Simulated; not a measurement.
# Simulated STM of Fe(111)

What would an STM show on Fe(111) at several biases?

Method: plane-wave DFT, PBE-D3(BJ), built-in PAW, in the first sound run; inputs show where later runs differ.

### Step 1. The structure

The cell holds 11 atoms: 11 Fe. Cell: a = 4.059 Å, b = 4.059 Å, c = 25.285 Å, α = 90.0°, β = 90.0°, γ = 120.0°. Vacuum lies along c.

### Step 2. Relaxation

The structure is relaxed first, because levels and dipoles at a surface follow the positions of the outer atoms.

Input file input.yaml:

```yaml
crystal:
  lattice:
    - [4.05879292, 0.0, 0.0]
    - [-2.02939646, 3.51501778, 0.0]
    - [0.0, 0.0, 25.2849763629]
  atoms:
    - { symbol: Fe, position: [0.0, 0.0, 0.3361680026], spin: 2.5 }
    - { symbol: Fe, position: [0.66666667, 0.33333333, 0.3689344021], spin: 2.5 }
    - { symbol: Fe, position: [0.33333333, 0.66666667, 0.4017008016], spin: 2.5 }
    - { symbol: Fe, position: [0.0, 0.0, 0.434467201], spin: 2.5 }
    - { symbol: Fe, position: [0.66666667, 0.33333333, 0.4672336005], spin: 2.5 }
    - { symbol: Fe, position: [0.33333333, 0.66666667, 0.5], spin: 2.5 }
    - { symbol: Fe, position: [0.0, 0.0, 0.5327663995], spin: 2.5 }
    - { symbol: Fe, position: [0.66666667, 0.33333333, 0.565532799], spin: 2.5 }
    - { symbol: Fe, position: [0.33333333, 0.66666667, 0.5982991984], spin: 2.5 }
    - { symbol: Fe, position: [0.0, 0.0, 0.6310655979], spin: 2.5 }
    - { symbol: Fe, position: [0.66666667, 0.33333333, 0.6638319974], spin: 2.5 }
magnetization:
  spin_polarized: true
kpoints:
  mp_grid: { grid: [8, 8, 1] }
hamiltonian:
  xc: pbe
  dispersion: d3bj
scf:
  occupations: { method: fermi_dirac, width: 0.1 }
  convergence: { dr2_threshold: 1.0e-08 }
efield:
  axis: 3
  dipole_correction: true
  ramp_position: 0.97
  ramp_width: 0.06
relax:
  f_tol: 0.015
  max_steps: 90
  constraints: [{ sites: [0, 1, 2] }]
output:
  write_potential: true
  write_density: true
  volumetric_format: npy
```

Launch:

```console
$ dft run input.yaml --threads 8 --pin off --max-ram 12288MiB --backend cpu --events-out ev --progress --plain --runs-dir out
```

Numbers of over 12 decimals in the logs are rounded to 6 here.

Output:

```text
Engine: dft, x86_64-unknown-linux-gnu
Pseudopotentials: kind: paw
Pseudopotential: Fe, paw, valence charge 16, recommended cutoff 420 eV (normal), Fe.paw
Functional definition: PBE
  parameter kappa = 0.804
  parameter beta = 0.066725
  exchange = pbe_x(kappa = kappa, mu = beta*pi^2/3)
  correlation = pbe_c(beta = beta)
Crystal: 11 atoms, lattice volume = 360.734 Å³
Basis set: ecut = 420 eV, 7057 PW (Γ), exchange–correlation on 60×60×360 points (8 copies of the dense FFT grid, shifted against one another)
Bands: 123, of which v1, the nominal top of the filled ones, is band 88 counted from 1 (87 counted from 0)
Symmetry: 6 space group operations
k-points: 10 of 64 (time reversal used)
Non-local potential: Fe, projectors of the file, l = 0: 3, l = 1: 2, l = 2: 3, l = 3: 1
PAW form: soft (Blöchl's): semilocal exchange-correlation on the pseudo side does not see the compensation charge
PAW one-centre angular grid: Fe, 590 points (default); XC on 64 Gauss nodes
Initial density: superposition of atomic densities (neutral atoms: chi_scale 0, normalization atom)
Starting moments: Σ|m| = 27.5 μB on 11 of 11 sites
Initial wavefunctions: pseudopotential atomic-orbital guess
Functional: x = pbe(κ = 0.804, μ = 0.219515), c = pbe(β = 0.066725)
SCF iter   1: F=—  HF=-49281.888606 eV  |F-HF|=—  |Δ(HF+E_count)|=         —  Δρ=4.40e-2 (↑1.71e-2 ↓4.40e-2)  dr2=3.13e1  dr2_m=1.53e0  M=26.683 μB ∫|m|=27.035 μB  β_m=1.00  ethr=3.10e-3  p=0.000 e·Å  D=3.68e-13 V/Å  ΔV_dip=-0.00 eV  dr2_dipole=3.80e-10  V_vac-E_F(+/−)=7.50/7.50 eV  ⟨swp⟩=9.1  Hψ=12100  notcnv=0  defer=111
Mixer restart at iter 1: flushing history
efield: sawtooth ramp at fractional position 0.9700 (set: `efield.ramp_position`, or a place that a band, a saddle search or an elastic batch's reference lends), width 0.0600; the density the first Hamiltonian is built on has a dipole p = 0.000 e·Å; the dipole correction subtracts the counter field D = 3.68e-13 V/Å, which shifts the + side's vacuum level by -0.00 eV against the − side's; the planar-averaged density in the ramp window peaks in size at 9.6e-6 e/Å³
preconditioner: auto → LDOS  [metal: Δε(μ)=0.022 eV  Ē_g=6.532 eV  σ=0.100 eV  W_gap=0.05  n_scr=96 (ndim 8)  ℏωp=18.3 eV  f_vac=0.562  D(μ)=12.31/eV (n_scr^D=96)]
spin=Collinear: LDOS preconditioning applied to the charge; magnetization (m = ρ↑ − ρ↓) channel mixes plain (no charge-response kernel on spin).
SCF iter   2: F=—  HF=-49277.757205 eV  |F-HF|=—  |Δ(HF+E_count)|=    4.13e0  Δρ=1.37e-2 (↑1.37e-2 ↓1.03e-2)  dr2=3.72e0  dr2_m=2.07e-1  M=26.852 μB ∫|m|=27.782 μB  β_m=0.34  ethr=3.10e-3  p=-0.000 e·Å  D=-2.36e-5 V/Å  ΔV_dip=0.00 eV  dr2_dipole=1.05e-7  V_vac-E_F(+/−)=5.45/5.45 eV  ⟨swp⟩=3.2  Hψ=4657  notcnv=0  defer=216
density mixer auto → msr1: a metal under ldos (density of states about μ 2.87 of a free-electron gas's, 96 screened modes)
SCF iter   3: F=—  HF=-49280.616659 eV  |F-HF|=—  |Δ(HF+E_count)|=    2.86e0  Δρ=6.23e-3 (↑6.23e-3 ↓5.35e-3)  dr2=3.02e-1  dr2_m=5.97e-2  M=26.852 μB ∫|m|=27.967 μB  β_m=0.43  ethr=2.11e-3  p=-0.000 e·Å  D=-3.11e-5 V/Å  ΔV_dip=0.00 eV  dr2_dipole=3.57e-7  V_vac-E_F(+/−)=4.56/4.56 eV  ⟨swp⟩=3.0  Hψ=3964  notcnv=0  defer=219
SCF iter   4: F=—  HF=-49282.711166 eV  |F-HF|=—  |Δ(HF+E_count)|=    2.09e0  Δρ=4.81e-3 (↑4.81e-3 ↓3.04e-3)  dr2=1.05e-1  dr2_m=3.73e-2  M=27.096 μB ∫|m|=28.301 μB  β_m=0.66  ethr=1.72e-4  p=-0.000 e·Å  D=-2.73e-5 V/Å  ΔV_dip=0.00 eV  dr2_dipole=1.43e-7  V_vac-E_F(+/−)=4.02/4.02 eV  ⟨swp⟩=3.0  Hψ=4546  notcnv=0  defer=223
SCF iter   5: F=—  HF=-49283.461632 eV  |F-HF|=—  |Δ(HF+E_count)|=         —  Δρ=6.61e-3 (↑6.61e-3 ↓5.18e-3)  dr2=9.52e-2  dr2_m=1.08e-1  M=27.898 μB ∫|m|=29.101 μB  β_m=0.66  ethr=5.95e-5  p=-0.000 e·Å  D=-1.44e-5 V/Å  ΔV_dip=0.00 eV  dr2_dipole=5.65e-8  V_vac-E_F(+/−)=3.96/3.96 eV  ⟨swp⟩=2.5  Hψ=4814  notcnv=0  defer=222
SCF iter   6: F=—  HF=-49283.450473 eV  |F-HF|=—  |Δ(HF+E_count)|=   1.12e-2  Δρ=1.93e-3 (↑1.62e-3 ↓1.93e-3)  dr2=2.37e-2  dr2_m=4.92e-3  M=27.913 μB ∫|m|=29.161 μB  β_m=0.68  ethr=5.41e-5  p=-0.000 e·Å  D=-4.52e-6 V/Å  ΔV_dip=0.00 eV  dr2_dipole=1.59e-8  V_vac-E_F(+/−)=3.85/3.85 eV  ⟨swp⟩=2.7  Hψ=4625  notcnv=0  defer=218
SCF iter   7: F=—  HF=-49283.471310 eV  |F-HF|=—  |Δ(HF+E_count)|=   2.08e-2  Δρ=1.94e-3 (↑1.94e-3 ↓7.78e-4)  dr2=9.46e-3  dr2_m=4.15e-3  M=27.972 μB ∫|m|=29.230 μB  β_m=0.61  ethr=1.35e-5  p=-0.000 e·Å  D=-4.69e-6 V/Å  ΔV_dip=0.00 eV  dr2_dipole=2.44e-8  V_vac-E_F(+/−)=3.84/3.84 eV  ⟨swp⟩=2.1  Hψ=4638  notcnv=0  defer=217
SCF iter   8: F=—  HF=-49283.467470 eV  |F-HF|=—  |Δ(HF+E_count)|=   3.84e-3  Δρ=3.81e-4 (↑3.81e-4 ↓3.58e-4)  dr2=8.04e-4  dr2_m=2.81e-4  M=27.961 μB ∫|m|=29.222 μB  β_m=0.68  ethr=5.37e-6  p=-0.000 e·Å  D=-1.77e-6 V/Å  ΔV_dip=0.00 eV  dr2_dipole=5.11e-10  V_vac-E_F(+/−)=3.84/3.84 eV  ⟨swp⟩=2.9  Hψ=4902  notcnv=0  defer=218
SCF iter   9: F=—  HF=-49283.468011 eV  |F-HF|=—  |Δ(HF+E_count)|=   5.41e-4  Δρ=1.82e-4 (↑1.82e-4 ↓9.86e-5)  dr2=2.31e-4  dr2_m=1.72e-5  M=27.975 μB ∫|m|=29.234 μB  β_m=0.72  ethr=4.57e-7  p=-0.000 e·Å  D=-4.60e-7 V/Å  ΔV_dip=0.00 eV  dr2_dipole=5.72e-10  V_vac-E_F(+/−)=3.86/3.86 eV  ⟨swp⟩=2.5  Hψ=3960  notcnv=0  defer=218
SCF iter  10: F=—  HF=-49283.468064 eV  |F-HF|=—  |Δ(HF+E_count)|=   5.32e-5  Δρ=7.20e-5 (↑2.81e-5 ↓7.20e-5)  dr2=2.39e-5  dr2_m=4.51e-6  M=27.981 μB ∫|m|=29.239 μB  β_m=0.77  ethr=1.31e-7  p=0.000 e·Å  D=9.01e-8 V/Å  ΔV_dip=-0.00 eV  dr2_dipole=2.59e-9  V_vac-E_F(+/−)=3.86/3.86 eV  ⟨swp⟩=2.0  Hψ=3494  notcnv=0  defer=218
SCF iter  11: F=—  HF=-49283.468066 eV  |F-HF|=—  |Δ(HF+E_count)|=   1.85e-6  Δρ=4.82e-5 (↑4.82e-5 ↓2.43e-5)  dr2=8.15e-6  dr2_m=2.60e-6  M=27.984 μB ∫|m|=29.242 μB  β_m=0.76  ethr=1.36e-8  p=-0.000 e·Å  D=-4.79e-7 V/Å  ΔV_dip=0.00 eV  dr2_dipole=8.63e-9  V_vac-E_F(+/−)=3.87/3.87 eV  ⟨swp⟩=2.9  Hψ=4501  notcnv=0  defer=218
SCF iter  12: F=—  HF=-49283.468066 eV  |F-HF|=—  |Δ(HF+E_count)|=   2.20e-7  Δρ=1.82e-5 (↑1.82e-5 ↓1.12e-5)  dr2=1.49e-6  dr2_m=3.04e-7  M=27.984 μB ∫|m|=29.242 μB  β_m=0.75  ethr=4.63e-9  p=0.000 e·Å  D=3.62e-7 V/Å  ΔV_dip=-0.00 eV  dr2_dipole=3.48e-9  V_vac-E_F(+/−)=3.87/3.87 eV  ⟨swp⟩=2.8  Hψ=4669  notcnv=0  defer=218
SCF iter  13: F=—  HF=-49283.468066 eV  |F-HF|=—  |Δ(HF+E_count)|=   7.45e-8  Δρ=6.73e-6 (↑6.73e-6 ↓2.80e-6)  dr2=1.61e-7  dr2_m=5.23e-8  M=27.984 μB ∫|m|=29.242 μB  β_m=0.73  ethr=8.46e-10  p=-0.000 e·Å  D=-3.95e-7 V/Å  ΔV_dip=0.00 eV  dr2_dipole=6.27e-9  V_vac-E_F(+/−)=3.87/3.87 eV  ⟨swp⟩=2.8  Hψ=4493  notcnv=0  defer=218
[...]
SCF iter   2: F=—  HF=-49283.685877 eV  |F-HF|=—  |Δ(HF+E_count)|=   1.17e-4  Δρ=1.25e-5 (↑1.25e-5 ↓1.24e-5)  dr2=1.17e-6  dr2_m=4.20e-8  M=26.969 μB ∫|m|=28.136 μB  β_m=0.32  ethr=1.96e-9  p=-0.008 e·Å  D=-4.09e-3 V/Å  ΔV_dip=0.10 eV  dr2_dipole=4.55e-8  V_vac-E_F(+/−)=3.95/3.84 eV  ⟨swp⟩=2.0  Hψ=4616  notcnv=0  defer=224
density mixer auto → msr1: a metal under ldos (density of states about μ 2.72 of a free-electron gas's, 96 screened modes)
SCF iter   3: F=—  HF=-49283.685877 eV  |F-HF|=—  |Δ(HF+E_count)|=   6.33e-8  Δρ=9.77e-6 (↑9.77e-6 ↓6.26e-6)  dr2=4.77e-7  dr2_m=4.73e-8  M=26.969 μB ∫|m|=28.136 μB  β_m=0.64  ethr=6.63e-10  p=-0.008 e·Å  D=-4.10e-3 V/Å  ΔV_dip=0.10 eV  dr2_dipole=2.59e-8  V_vac-E_F(+/−)=3.95/3.84 eV  ⟨swp⟩=1.6  Hψ=2662  notcnv=0  defer=224
SCF iter   4: F=—  HF=-49283.685877 eV  |F-HF|=—  |Δ(HF+E_count)|=   1.67e-7  Δρ=2.51e-6 (↑2.51e-6 ↓2.41e-6)  dr2=2.63e-8  dr2_m=1.53e-8  M=26.969 μB ∫|m|=28.136 μB  β_m=0.79  ethr=2.71e-10  p=-0.008 e·Å  D=-4.12e-3 V/Å  ΔV_dip=0.10 eV  dr2_dipole=8.10e-11  V_vac-E_F(+/−)=3.95/3.84 eV  ⟨swp⟩=2.0  Hψ=4155  notcnv=0  defer=224
SCF iter   5: F=—  HF=-49283.685877 eV  |F-HF|=—  |Δ(HF+E_count)|=   5.57e-8  Δρ=2.63e-6 (↑2.63e-6 ↓9.63e-7)  dr2=4.36e-8  dr2_m=5.28e-9  M=26.969 μB ∫|m|=28.136 μB  β_m=0.79  ethr=1.50e-11  p=-0.008 e·Å  D=-4.13e-3 V/Å  ΔV_dip=0.10 eV  dr2_dipole=6.52e-9  V_vac-E_F(+/−)=3.95/3.84 eV  ⟨swp⟩=3.0  Hψ=4902  notcnv=0  defer=224
SCF iter   6: F=—  HF=-49283.685877 eV  |F-HF|=—  |Δ(HF+E_count)|=   2.31e-9  Δρ=1.01e-6 (↑1.01e-6 ↓4.64e-7)  dr2=6.86e-9  dr2_m=7.72e-10  M=26.969 μB ∫|m|=28.136 μB  β_m=0.71  ethr=1.50e-11  p=-0.008 e·Å  D=-4.13e-3 V/Å  ΔV_dip=0.10 eV  dr2_dipole=5.54e-10  V_vac-E_F(+/−)=3.95/3.84 eV  ⟨swp⟩=2.4  Hψ=4179  notcnv=0  defer=224
SCF iter   7: F=-49283.685877 eV  HF=-49283.685877 eV  |F-HF|=1.03e-8  |Δ(HF+E_count)|=  9.02e-10  Δρ=8.31e-7 (↑5.00e-7 ↓8.31e-7)  dr2=9.57e-9  dr2_m=4.88e-10  M=26.969 μB ∫|m|=28.136 μB  ethr=3.90e-12  p=-0.008 e·Å  D=-4.13e-3 V/Å  ΔV_dip=0.10 eV  dr2_dipole=1.63e-9  V_vac-E_F(+/−)=3.95/3.84 eV  ⟨swp⟩=6.1  Hψ=14215  notcnv=0
WARN: dispersion: an atom stands within reach of a switch of its C6 between two reference coordination numbers of its element: through that C6 alone, e_disp changes by 0.025 eV or more while the distances to its neighbours run over a stretch of 0.05 Å that contains this geometry (sites counted from 0 in the run's list of atoms or, in a supercell that it derives, in that cell's: here a list of 11) — site 10 (Fe): coordination number 5.306 (about 4.94 to 5.67 with every neighbour 0.05 Å farther or nearer), switch near 5.393 between the references 1.648 (weight 0.99) and 9.138 (weight 0.01), e_disp changing by some 0.14 eV. [rest of the remark cut]
SCF 13 converged in 7 iterations: F = -49283.685877 eV  dr2 = 9.57e-9
relax step  13: F+E_penalty+E_count = -49283.68587726 eV  Δ(F+E_penalty+E_count) = -1.444e-5 eV  max|allowed force component| = 9.247e-3 eV/Å  Δτ_max = 0.0009 Å  (7 SCF iters, accepted)
NSCF: frozen V_eff on 10 k-points
the band table was solved once a step of the walk had ended and its energy, with any forces and stress, was formed, with the checks that follow a solve (13175 applications of the Hamiltonian). They found nothing against the state; the energy, forces and stress were not computed again (output.eigenvalues in the input reference)
WARN: The output density's exchange-correlation potential varies sharply where the density is thin. Do not read a vacuum level from v_tot or v_xc, or from such a field of the output density. On a cell that repeats whose density bears no net charge and no dipole along the vacuum's axis use v_es (v_loc + v_h of the components); under efield.dipole_correction with no amplitude use v_es + v_field, which holds any externa [...]
SCF converged after 7 iterations
Magnetization: 26.9695 μB (101.4847 up, 74.5153 down)
Absolute magnetization: 28.1376 μB (∫|ρ↑−ρ↓|, with the PAW one-centre terms)
Spin contamination: 0.4541 ħ² per cell (⟨S²⟩ above its minimum at these occupations)
Per-site moments (μB) at R_I (Å): [(2.840410, 0.987628), (2.431434, 0.989129), (2.491804, 0.989518), (2.283459, 0.987628), (2.285680, 0.989129), (2.262431, 0.989518), (2.240415, 0.973428), (2.268955, 0.956051), (2.495269, 1.005019), (2.312522, 0.973428), (2.759567, 0.956051)]
Free energy (F): -49283.685877 eV
Harris-Foulkes:  -49283.685877 eV  (|F-HF|=1.03e-8)
Internal energy: -49283.259619 eV  (E = F + TS)
E sigma→0 (E₀):  -49283.472748 eV
Entropy (-TS):   -0.426258 eV (-38.751 meV/atom)
Fermi energy:    3.977733 eV
Dipole field:    D = -0.004091 V/Å  (p = -0.008156 e·Å, saw-weighted, corrected)
Work function:   Φ+ = 3.9466 eV   Φ− = 3.8431 eV
Levels:          The Fermi level and band energies are counted from a zero that moves with the ramp; work functions are not
--- Per-component energies (eV) ---
  E_band       = -4877.336414
  E_kinetic    = 3842.766267
  E_local      = -375011.788378  (includes V_loc(G=0)·N_el)
  E_nonlocal   = 2427.745232
  E_hartree    = 184416.732445
  E_xc         = -1285.983222
  E_vxc        = -1655.053465  (∫ρ·V_xc dr)
  E_paw        = -15045.412992  (= ΣΔE_a)
  E_vpaw       = -3314.378894  (= ΣTr[D̂ρ^β])
  E_aug_tail   = 0.008952  (compensation charges beyond the density's cutoff)
  E_efield     = 0.000017  (sawtooth field / dipole correction)
  E_vefield    = -0.082695  (∫n·V_field dr)
  E_ewald      = 151375.821279
  E_disp       = -3.149219  (pairwise vdW)
  E_smearing   = -0.426258  (= −TS)
  E_closure    = -0.000000  (closes the sum)
  Σ components = -49283.685877   (vs F -49283.685877, Δ=0.00e0)
--- Forces (eV/Å), atoms counted from 1 ---
  atom   1  Fe     0.00000000     0.00000000     0.74649909
  atom   2  Fe    -0.00000000     0.00000000     0.26934365
  atom   3  Fe     0.00000000     0.00000000    -1.01398209
  atom   4  Fe    -0.00000000     0.00000000    -0.00033283
  atom   5  Fe     0.00000000     0.00000000    -0.00334577
  atom   6  Fe     0.00000000     0.00000000     0.00128322
  atom   7  Fe     0.00000000     0.00000000    -0.00145799
  atom   8  Fe     0.00000000    -0.00000000     0.00100108
  atom   9  Fe     0.00000000    -0.00000000    -0.00534541
  atom  10  Fe     0.00000000     0.00000000    -0.00297667
  atom  11  Fe     0.00000000     0.00000000     0.00924739
  max |Σ_I F_I| component: 6.63e-5 eV/Å
--- Band table (eV; the first three rows and the last of 20) ---
  k-point 0 ↑: bands = [... 84 lower, 2.7494, 2.8225, 2.8225, 2.8639, 2.8639, 3.0208, 3.0208, 3.1130, ... 31 higher]
  k-point 1 ↑: bands = [... 84 lower, 2.7608, 2.7699, 2.8378, 2.8883, 2.9533, 3.0147, 3.0463, 3.0886, ... 31 higher]
  k-point 2 ↑: bands = [... 84 lower, 2.7155, 2.7733, 2.8393, 2.8429, 2.9224, 2.9650, 3.0050, 3.0166, ... 31 higher]
  k-point 9 ↓: bands = [... 84 lower, 5.1560, 5.2300, 5.2672, 5.2988, 5.3742, 5.4806, 5.4989, 5.5619, ... 31 higher]
--- Relaxed structure (13 steps of the walk, 8 accepted, 0 SCFs on fresh bases) ---
  F+E_penalty+E_count = -49283.68587726 eV   max|allowed force component| = 9.247e-3 eV/Å
  atoms:
    - { symbol: Fe, position: [3.700743411970604e-17, -5.0464682890508223e-17, 0.336168] }
    - { symbol: Fe, position: [0.666667, 0.333333, 0.368934] }
    - { symbol: Fe, position: [0.333333, 0.666667, 0.401701] }
    - { symbol: Fe, position: [3.700743411970605e-17, -5.0464682890508186e-17, 0.430859] }
    - { symbol: Fe, position: [0.666667, 0.333333, 0.463769] }
    - { symbol: Fe, position: [0.333333, 0.666667, 0.496573] }
    - { symbol: Fe, position: [3.7007434119706075e-17, -5.046468289050814e-17, 0.527182] }
    - { symbol: Fe, position: [0.666667, 0.333333, 0.559262] }
    - { symbol: Fe, position: [0.333333, 0.666667, 0.594134] }
    - { symbol: Fe, position: [3.7007434119705964e-17, -5.046468289050837e-17, 0.620512] }
    - { symbol: Fe, position: [0.666667, 0.333333, 0.650925] }
```

Run time: 2.5 min. Hardware: 8 threads of Intel Xeon at 2.60GHz (Ice Lake), shared host; peak memory 2.3 GiB; 19 min of CPU time.

Step by step:

```csv
step,energy less that of the first step (eV),largest force component (eV/Å)
1,0.0000,0.9380
2,-0.1563,0.5306
3,-0.0771,0.8614
4,-0.2050,0.3280
5,-0.0738,0.2836
6,-0.2167,0.0927
7,-0.2163,0.5188
8,-0.2174,0.1067
9,-0.2125,1.3543
10,-0.2177,0.0798
11,-0.2174,0.2188
12,-0.2178,0.0319
13,-0.2178,0.0092
```

Relaxation steps 3, 5, 7, 9, 11 were tried and not accepted.

Forces are held to the 6 operations that the run works with; a distortion that breaks them can't arise in this run.

The atoms that moved most (Å):

| atom | dx | dy | dz | length |
| --- | --- | --- | --- | --- |
| Fe11 | 0.000 | 0.000 | -0.326 | 0.326 |
| Fe10 | 0.000 | 0.000 | -0.267 | 0.267 |
| Fe8 | 0.000 | 0.000 | -0.159 | 0.159 |
| Fe7 | 0.000 | 0.000 | -0.141 | 0.141 |
| Fe9 | 0.000 | 0.000 | -0.105 | 0.105 |
| Fe4 | 0.000 | 0.000 | -0.091 | 0.091 |
| Fe5 | 0.000 | 0.000 | -0.088 | 0.088 |
| Fe6 | 0.000 | 0.000 | -0.087 | 0.087 |

Numbers from this step:

```yaml
energy_at_zero_smearing: -49283.4727 eV
total_moment: 26.97 μB
work_function_upper_face: 3.947 eV
work_function_lower_face: 3.843 eV
dipole_along_the_normal: -0.008156 e·Å
step_between_the_vacuum_levels: 0.1034 eV
```

Site moment by atom:

| atom | site moment (μB) |
| --- | --- |
| Fe1 | 2.84 |
| Fe2 | 2.43 |
| Fe3 | 2.49 |
| Fe4 | 2.28 |
| Fe5 | 2.29 |
| Fe6 | 2.26 |
| Fe7 | 2.24 |
| Fe8 | 2.27 |
| Fe9 | 2.50 |
| Fe10 | 2.31 |
| Fe11 | 2.76 |

The relaxation took 13 steps and lowered the energy by 0.22 eV; the largest force on the free atoms ends at 0.0092 eV/Å.

The work function of the upper face is 3.95 eV.

[end of part 1 of 3]

[Logs are printed without paths, hosts, clocks, repeated set-up lines and the standing remarks that a program may print on its own settings, such as how far it seeks lower states.]

[Hosts, paths, dates, database ids (printed as entryN), source tags and the programs' standing remarks are cut or masked in the printed files.]
